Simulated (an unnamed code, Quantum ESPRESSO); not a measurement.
# Work-function anisotropy of V, part 6 of 7

Which face of V holds its electrons most tightly, and does packing explain the order?

Quantum ESPRESSO 7.5; plane-wave DFT, PBE, GBRV ultrasoft pseudopotentials; geometry and cross-check by the unnamed code with PAW datasets.

So far. Step 11 (Electrostatic potential of (100)): On (100) the work function under PBEsol lies +0.08 eV from PBE's. Step 12 (Geometry from the unnamed code of (111)): The relaxation lowers the energy by 81 meV an atom. Held were the atoms numbered 3, 4, 5, 6 and 7; the forces quoted are those on the free ones.

## Step 13: SCF with pw.x of (111), PBE

Level of this step: plane-wave DFT, PBE, GBRV ultrasoft pseudopotentials (Quantum ESPRESSO 7.5).

Contents of 111.pbe.in:

```
&control
  prefix = '111.pbe'
  outdir = './out'
  pseudo_dir = './pseudo'
  calculation = 'scf'
  tprnfor = .true.
/
&system
  ibrav = 0
  nat = 9
  ntyp = 1
  ecutwfc = 40
  ecutrho = 200
  occupations = 'smearing'
  smearing = 'mv'
  degauss = 0.02
/
&electrons
  conv_thr = 1e-07
  mixing_beta = 0.4
  electron_maxstep = 120
  mixing_mode = 'local-TF'
/
ATOMIC_SPECIES
  V   50.9415  v_pbe_v1.4.uspp.F.UPF
CELL_PARAMETERS angstrom
  4.27092495838187 0.00000000000000 0.00000000000000
  2.13546247919094 3.69872951161570 0.00000000000000
  0.00000000000000 0.00000000000000 22.97439125180000
ATOMIC_POSITIONS crystal
  V   0.333333333333 0.333333333333 0.362802256421
  V   0.666666666667 0.666666666667 0.395346697584
  V   0.000000000000 0.000000000000 0.424106898200
  V   0.333333333333 0.333333333333 0.462053449100
  V   0.666666666667 0.666666666667 0.500000000000
  V   0.000000000000 0.000000000000 0.537946550900
  V   0.333333333333 0.333333333333 0.575893101800
  V   0.666666666667 0.666666666667 0.604653307968
  V   0.000000000000 -0.000000000000 0.637197750565
K_POINTS automatic
  6 6 1 0 0 0
```

Run with:

```bash
> OMP_NUM_THREADS=1 mpirun -n 4 pw.x -nk 2 -in 111.pbe.in > 111.pbe.out
```

Output:

```text
[banner, memory and clock lines left out]
Program PWSCF v.7.5 starts

          URL

     Message from routine setup:
     using ibrav=0 with symmetry is DISCOURAGED, use correct ibrav instead

     bravais-lattice index     =            0
     lattice parameter (alat)  =       8.0709  a.u.
     unit-cell volume          =    2449.1485 (a.u.)^3
     number of atoms/cell      =            9
     number of atomic types    =            1
     number of electrons       =       117.00
     number of Kohn-Sham states=           71
     kinetic-energy cutoff     =      40.0000  Ry
     charge density cutoff     =     200.0000  Ry
     scf convergence threshold =      1.0E-07
     mixing beta               =       0.4000
     number of iterations used =            8  local-TF  mixing
     Exchange-correlation=  SLA  PW   PBX  PBC
                           (   1   4   3   4   0   0   0)

     celldm(1)=   8.070878  celldm(2)=   0.000000  celldm(3)=   0.000000
     celldm(4)=   0.000000  celldm(5)=   0.000000  celldm(6)=   0.000000

     crystal axes: (cart. coord. in units of alat)
               a(1) = (   1.000000   0.000000   0.000000 )
               a(2) = (   0.500000   0.866025   0.000000 )
               a(3) = (   0.000000   0.000000   5.379254 )

     reciprocal axes: (cart. coord. in units 2 pi/alat)
               b(1) = (  1.000000 -0.577350  0.000000 )
               b(2) = (  0.000000  1.154701  0.000000 )
               b(3) = (  0.000000  0.000000  0.185899 )

     PseudoPot. # 1 for V  read from file:
     ./pseudo/v_pbe_v1.4.uspp.F.UPF
     Pseudo is Ultrasoft + core correction, Zval = 13.0
     Generated by new atomic code, or converted to UPF format
     Using radial grid of  853 points,  6 beta functions with:
                l(1) =   0
                l(2) =   0
                l(3) =   1
                l(4) =   1
                l(5) =   2
                l(6) =   2
     Q(r) pseudized with  8 coefficients,  rinner =    1.100   1.100   1.100
                                                       1.100   1.100

     atomic species   valence    mass     pseudopotential
     V                13.00    50.94150     V ( 1.00)

     12 Sym. Ops., with inversion, found ( 6 have fractional translation)

   Cartesian axes

     site n.     atom                  positions (alat units)
         1        V      tau(   1) = (   0.5000000   0.2886751   1.9516056  )
         2        V      tau(   2) = (   1.0000000   0.5773503   2.1266704  )
         3        V      tau(   3) = (   0.0000000   0.0000000   2.2813788  )
         4        V      tau(   4) = (   0.5000000   0.2886751   2.4855030  )
         5        V      tau(   5) = (   1.0000000   0.5773503   2.6896271  )
         6        V      tau(   6) = (   0.0000000   0.0000000   2.8937513  )
         7        V      tau(   7) = (   0.5000000   0.2886751   3.0978754  )
         8        V      tau(   8) = (   1.0000000   0.5773503   3.2525839  )
         9        V      tau(   9) = (   0.0000000   0.0000000   3.4276487  )

     number of k points=     7  Marzari-Vanderbilt smearing, width (Ry)=  0.0200
                       cart. coord. in units 2pi/alat
        k(    1) = (   0.0000000   0.0000000   0.0000000), wk =   0.0555556
        k(    2) = (   0.0000000   0.1924501   0.0000000), wk =   0.3333333
        k(    3) = (   0.0000000   0.3849002   0.0000000), wk =   0.3333333
        k(    4) = (   0.0000000  -0.5773503   0.0000000), wk =   0.1666667
        k(    5) = (   0.1666667   0.2886751   0.0000000), wk =   0.3333333
        k(    6) = (   0.1666667  -0.6735753   0.0000000), wk =   0.6666667
        k(    7) = (   0.3333333  -0.5773503   0.0000000), wk =   0.1111111

     Dense  grid:   117051 G-vectors     FFT dimensions: (  45,  45, 200)

     Smooth grid:    83659 G-vectors     FFT dimensions: (  36,  36, 180)

     Check: negative core charge=   -0.000003

     Initial potential from superposition of free atoms

     starting charge     116.9890, renormalised to     117.0000

     negative rho (up, down):  8.396E-03 0.000E+00
     Starting wfcs are   90 randomized atomic wfcs

     Self-consistent Calculation

     iteration #  1     ecut=    40.00 Ry     beta= 0.40
     Davidson diagonalization with overlap
     ethr =  1.00E-02,  avg # of iterations =  2.3

     negative rho (up, down):  9.512E-03 0.000E+00

     total energy              =   -1305.30783411 Ry
     estimated scf accuracy    <      10.59960490 Ry

     iteration #  2     ecut=    40.00 Ry     beta= 0.40
     Davidson diagonalization with overlap
     ethr =  9.06E-03,  avg # of iterations =  1.3

     negative rho (up, down):  1.008E-02 0.000E+00

     total energy              =   -1305.38524119 Ry
     estimated scf accuracy    <       1.94219348 Ry

     iteration #  3     ecut=    40.00 Ry     beta= 0.40
     Davidson diagonalization with overlap
     ethr =  1.66E-03,  avg # of iterations =  2.0

     negative rho (up, down):  1.156E-02 0.000E+00

     total energy              =   -1305.21450228 Ry
     estimated scf accuracy    <       1.35755060 Ry

     iteration #  4     ecut=    40.00 Ry     beta= 0.40
     Davidson diagonalization with overlap
     ethr =  1.16E-03,  avg # of iterations =  2.6

     negative rho (up, down):  1.161E-02 0.000E+00

     total energy              =   -1305.30463292 Ry
     estimated scf accuracy    <       0.43116214 Ry

     iteration #  5     ecut=    40.00 Ry     beta= 0.40
     Davidson diagonalization with overlap
     ethr =  3.69E-04,  avg # of iterations =  7.3

     negative rho (up, down):  1.077E-02 0.000E+00

     total energy              =   -1305.30755280 Ry
     estimated scf accuracy    <       0.16482692 Ry

     iteration #  6     ecut=    40.00 Ry     beta= 0.40
     Davidson diagonalization with overlap
     ethr =  1.41E-04,  avg # of iterations =  5.6

     negative rho (up, down):  1.031E-02 0.000E+00

     total energy              =   -1305.31018950 Ry
     estimated scf accuracy    <       0.20298376 Ry

     iteration #  7     ecut=    40.00 Ry     beta= 0.40
     Davidson diagonalization with overlap
     ethr =  1.41E-04,  avg # of iterations =  1.3

     negative rho (up, down):  1.055E-02 0.000E+00

     total energy              =   -1305.30045157 Ry
     estimated scf accuracy    <       0.15790578 Ry

     iteration #  8     ecut=    40.00 Ry     beta= 0.40
     Davidson diagonalization with overlap
     ethr =  1.35E-04,  avg # of iterations =  1.7

     negative rho (up, down):  1.056E-02 0.000E+00

[...]
ethr =  6.21E-09,  avg # of iterations =  2.0

     negative rho (up, down):  1.146E-02 0.000E+00

     total energy              =   -1305.28191424 Ry
     estimated scf accuracy    <       0.00000305 Ry

     iteration # 23     ecut=    40.00 Ry     beta= 0.40
     Davidson diagonalization with overlap
     ethr =  2.61E-09,  avg # of iterations =  5.1

     negative rho (up, down):  1.145E-02 0.000E+00

     total energy              =   -1305.28191435 Ry
     estimated scf accuracy    <       0.00000511 Ry

     iteration # 24     ecut=    40.00 Ry     beta= 0.40
     Davidson diagonalization with overlap
     ethr =  2.61E-09,  avg # of iterations =  3.4

     negative rho (up, down):  1.140E-02 0.000E+00

     total energy              =   -1305.28191448 Ry
     estimated scf accuracy    <       0.00000062 Ry

     iteration # 25     ecut=    40.00 Ry     beta= 0.40
     Davidson diagonalization with overlap
     ethr =  5.26E-10,  avg # of iterations =  5.1

     negative rho (up, down):  1.141E-02 0.000E+00

     total energy              =   -1305.28191438 Ry
     estimated scf accuracy    <       0.00000474 Ry

     iteration # 26     ecut=    40.00 Ry     beta= 0.40
     Davidson diagonalization with overlap
     ethr =  5.26E-10,  avg # of iterations =  5.0

     negative rho (up, down):  1.140E-02 0.000E+00

     End of self-consistent calculation

          k = 0.0000 0.0000 0.0000 ( 10425 PWs)   bands (ev):

   -60.6446 -60.6212 -60.5142 -60.5108 -60.3449 -60.3211 -60.3076 -60.2501
   -60.1490 -34.8076 -34.7729 -34.6283 -34.5972 -34.5972 -34.5848 -34.5848
   -34.5334 -34.5334 -34.5310 -34.5310 -34.4001 -34.3812 -34.3320 -34.3320
   -34.2911 -34.1819 -34.1819 -33.9930 -33.9930 -33.9511 -33.9511 -33.8672
   -33.8672 -33.8318 -33.8090 -33.7561  -2.9494  -1.5919   0.2313   0.2954
     0.2954   0.9907   0.9907   1.7197   1.8120   1.8120   1.8228   1.8386
     1.8386   2.0011   2.0921   2.0921   2.4324   2.4684   2.4684   2.5860
     2.5860   2.9695   3.2443   3.2443   3.3214   3.5461   3.5461   4.4410
     4.5379   4.9310   4.9311   4.9826   4.9826   5.2924   5.2924

          k = 0.0000 0.1925 0.0000 ( 10428 PWs)   bands (ev):

   -60.6306 -60.6090 -60.5180 -60.5138 -60.3527 -60.3281 -60.3012 -60.2529
   -60.1578 -34.8232 -34.7904 -34.7016 -34.6646 -34.6618 -34.6478 -34.6133
   -34.4546 -34.4530 -34.4404 -34.4296 -34.4034 -34.3948 -34.3298 -34.3133
   -34.2599 -34.1671 -34.1436 -34.0239 -34.0017 -33.9947 -33.9545 -33.9186
   -33.8654 -33.8098 -33.8042 -33.7566  -2.5936  -1.2976   0.3061   0.4593
     0.4798   0.9110   1.1433   1.2716   1.3651   1.5463   1.7356   1.8050
     1.9689   2.0112   2.1217   2.3089   2.3909   2.6728   2.7173   2.7675
     2.9657   3.0047   3.2222   3.3056   3.4329   3.5136   3.9117   4.3869
     4.6271   4.7579   4.8256   4.8952   4.9122   5.1882   5.2951

          k = 0.0000 0.3849 0.0000 ( 10462 PWs)   bands (ev):

   -60.5963 -60.5793 -60.5295 -60.5232 -60.3713 -60.3449 -60.2839 -60.2586
   -60.1788 -34.8639 -34.8243 -34.7918 -34.7390 -34.6886 -34.6161 -34.5778
   -34.4764 -34.4236 -34.4216 -34.3915 -34.3661 -34.3254 -34.2854 -34.2333
   -34.2068 -34.1366 -34.1319 -34.1181 -34.0606 -34.0024 -33.9735 -33.9649
   -33.8610 -33.7954 -33.7817 -33.7634  -1.6181  -0.5463   0.3465   0.5188
     0.7775   0.8359   0.9689   1.1357   1.2961   1.5329   1.7837   1.8627
     2.0388   2.0845   2.0913   2.1645   2.3402   2.6981   2.8449   2.9339
     2.9824   3.0726   3.1802   3.4775   3.6322   3.7418   3.9539   4.3741
     4.4215   4.6305   4.8009   4.9223   4.9283   5.1342   5.2158

          k = 0.0000-0.5774 0.0000 ( 10470 PWs)   bands (ev):

   -60.5676 -60.5572 -60.5428 -60.5360 -60.3825 -60.3549 -60.2694 -60.2636
   -60.1927 -34.8857 -34.8369 -34.8248 -34.7676 -34.6943 -34.5699 -34.4926
   -34.4788 -34.4386 -34.4262 -34.3943 -34.3904 -34.3426 -34.2690 -34.2537
   -34.1906 -34.1201 -34.1073 -34.0867 -34.0632 -34.0195 -34.0114 -33.9725
   -33.8584 -33.7874 -33.7702 -33.7683  -0.3339  -0.2924  -0.0252   0.2547
     0.3861   0.9862   1.0860   1.4167   1.4602   1.6200   1.7513   1.9422
     2.1507   2.2550   2.2617   2.3781   2.3860   2.4277   2.6449   2.6923
     2.7925   2.8532   3.0121   3.1754   3.6463   3.7080   4.0569   4.1825
     4.4191   4.6992   4.7989   4.9155   5.1382   5.3230   5.4454

          k = 0.1667 0.2887 0.0000 ( 10476 PWs)   bands (ev):

   -60.6065 -60.5880 -60.5253 -60.5196 -60.3663 -60.3404 -60.2892 -60.2570
   -60.1730 -34.8530 -34.8280 -34.7163 -34.7104 -34.6921 -34.6680 -34.6184
   -34.4869 -34.4458 -34.4181 -34.3595 -34.3513 -34.3490 -34.2712 -34.2610
   -34.2449 -34.1452 -34.1231 -34.0903 -34.0642 -34.0045 -33.9663 -33.9270
   -33.8813 -33.7950 -33.7905 -33.7600  -1.9318  -0.7666   0.4074   0.7374
     0.7483   0.7978   0.8428   1.0908   1.1903   1.4085   1.7157   1.8496
     1.9865   2.1432   2.2388   2.3070   2.5255   2.6923   2.7955   2.9472
     3.0318   3.0782   3.2434   3.3727   3.6046   3.6966   4.1096   4.4414
     4.5162   4.5685   4.6736   4.8148   4.8555   4.9940   5.0471

          k = 0.1667-0.6736 0.0000 ( 10483 PWs)   bands (ev):

   -60.5730 -60.5603 -60.5382 -60.5308 -60.3829 -60.3554 -60.2715 -60.2617
   -60.1927 -34.8832 -34.8596 -34.7525 -34.7486 -34.6681 -34.6006 -34.5813
   -34.5191 -34.4580 -34.4399 -34.4008 -34.3569 -34.3170 -34.2846 -34.2119
   -34.1720 -34.1502 -34.1101 -34.0668 -34.0559 -34.0110 -33.9871 -33.9801
   -33.8869 -33.7819 -33.7716 -33.7651  -0.8273  -0.0187   0.2480   0.3122
     0.4674   0.9333   1.0354   1.1760   1.2847   1.6122   1.8583   1.9849
     2.0809   2.2621   2.3492   2.3880   2.5911   2.5988   2.7031   2.8122
     2.8545   2.9805   3.3169   3.3808   3.4328   3.6766   3.8691   4.1698
     4.2709   4.4923   4.6467   4.8852   5.0031   5.1134   5.1674

          k = 0.3333-0.5774 0.0000 ( 10446 PWs)   bands (ev):

   -60.5548 -60.5548 -60.5386 -60.5385 -60.3900 -60.3618 -60.2634 -60.2634
   -60.2017 -34.8832 -34.8832 -34.7500 -34.6329 -34.6296 -34.6296 -34.5747
   -34.5747 -34.5265 -34.4538 -34.4443 -34.4443 -34.2694 -34.2329 -34.2329
   -34.1673 -34.0834 -34.0624 -34.0427 -34.0427 -34.0323 -34.0323 -33.9463
   -33.9463 -33.7697 -33.7697 -33.7635  -0.0550  -0.0550   0.0051   0.4787
     0.4787   0.8389   0.8894   1.2551   1.2551   1.7693   1.7693   2.1051
     2.2553   2.2553   2.3574   2.5891   2.7272   2.7272   2.8541   2.8900
     2.8900   3.2228   3.2228   3.3262   3.3262   3.3601   3.5339   4.0586
     4.1595   4.5229   4.5229   4.6239   4.6239   5.0748   5.1037

     the Fermi energy is     3.1937 ev

!    total energy              =   -1305.28191470 Ry
     estimated scf accuracy    <       0.00000006 Ry
     smearing contrib. (-TS)   =       0.00774078 Ry
     internal energy E=F+TS    =   -1305.28965548 Ry

     The total energy is F=E-TS. E is the sum of the following terms:
     one-electron contribution =  -10693.10353270 Ry
     hartree contribution      =    5344.27956018 Ry
     xc contribution           =    -176.66637777 Ry
     ewald contribution        =    4220.20069481 Ry

     convergence has been achieved in  26 iterations

     negative rho (up, down):  1.140E-02 0.000E+00

     Forces acting on atoms (cartesian axes, Ry/au):

     atom    1 type  1   force =     0.00000000    0.00000000    0.00218869
     atom    2 type  1   force =     0.00000000    0.00000000    0.00194888
     atom    3 type  1   force =    -0.00000000   -0.00000000   -0.00760026
     atom    4 type  1   force =    -0.00000000    0.00000000    0.00918673
     atom    5 type  1   force =     0.00000000    0.00000000    0.00000000
     atom    6 type  1   force =     0.00000000   -0.00000000   -0.00918673
     atom    7 type  1   force =     0.00000000   -0.00000000    0.00760026
     atom    8 type  1   force =    -0.00000000   -0.00000000   -0.00194888
     atom    9 type  1   force =     0.00000000    0.00000000   -0.00218869

     Total force =     0.017364     Total SCF correction =     0.000716

     XML data file, charge density, pseudopotentials, collected wavefunctions

```

Read from the output:

* free energy: -17759.2652 eV
* Fermi energy: 3.194 eV

## Step 14: Electrostatic potential of (111)

Contents of 111.pbe.pot.in:

```
&inputpp
  prefix = '111.pbe'
  outdir = './out'
  filplot = '111.pbe.pot.dat'
  plot_num = 11
/
```

Run with:

```bash
> OMP_NUM_THREADS=1 mpirun -n 4 pp.x -in 111.pbe.pot.in > 111.pbe.pot.out
```

Output:

```text
[banner, memory and clock lines left out]
Program POST-PROC v.7.5 starts

          URL

     ./out/111.pbe.save/

     IMPORTANT: XC functional enforced from input :
     Exchange-correlation= PBE
                           (   1   4   3   4   0   0   0)
     Any further DFT definition will be discarded
     Please, verify this is what you really want

     Check: negative core charge=   -0.000003

     negative rho (up, down):  1.140E-02 0.000E+00

     Calling punch_plot, plot_num =  11
     Writing data to file  111.pbe.pot.dat
     Message from routine chdens:
     namelist plot not found or invalid, exiting
```

Read from the output:

```
work function of the upper face                                       : 3.740 eV
slope of the potential above                                          : 3.45e-4 eV/Å
upper vacuum line continued to the top atoms, over the Fermi level    : 3.738 eV
work function of the lower face                                       : 3.740 eV
slope of the potential below                                          : -2.67e-4 eV/Å
lower vacuum line continued to the bottom atoms, over the Fermi level : 3.739 eV
```

Electrostatic potential energy of an electron; zero at the Fermi level. Potential energy, planar mean against z:

```csv
z (Å),"potential energy, planar mean (eV)"
0,3.74
1,3.74
2,3.74
3,3.74
4,3.74
5,3.73
6,3.62
7,2.69
8,-5.62
9,-12.6
10,-10.8
11,-9.97
12,-9.97
13,-10.9
14,-12.6
15,-5.25
16,2.74
17,3.63
18,3.73
19,3.74
20,3.74
21,3.74
22,3.74
```

[end of part 6 of 7]

[Logs are printed without paths, hosts, clocks, repeated set-up lines and the standing remarks that a program may print on its own settings, such as how far it seeks lower states.]

[Hosts, paths, dates, database ids (printed as entryN), source tags and the programs' standing remarks are cut or masked in the printed files.]

[Maps of the electrostatic potential energy from the unnamed code leave out the sawtooth potential of an applied field or a dipole correction, so their vacuum need not be flat; planar profiles and work functions include it.]
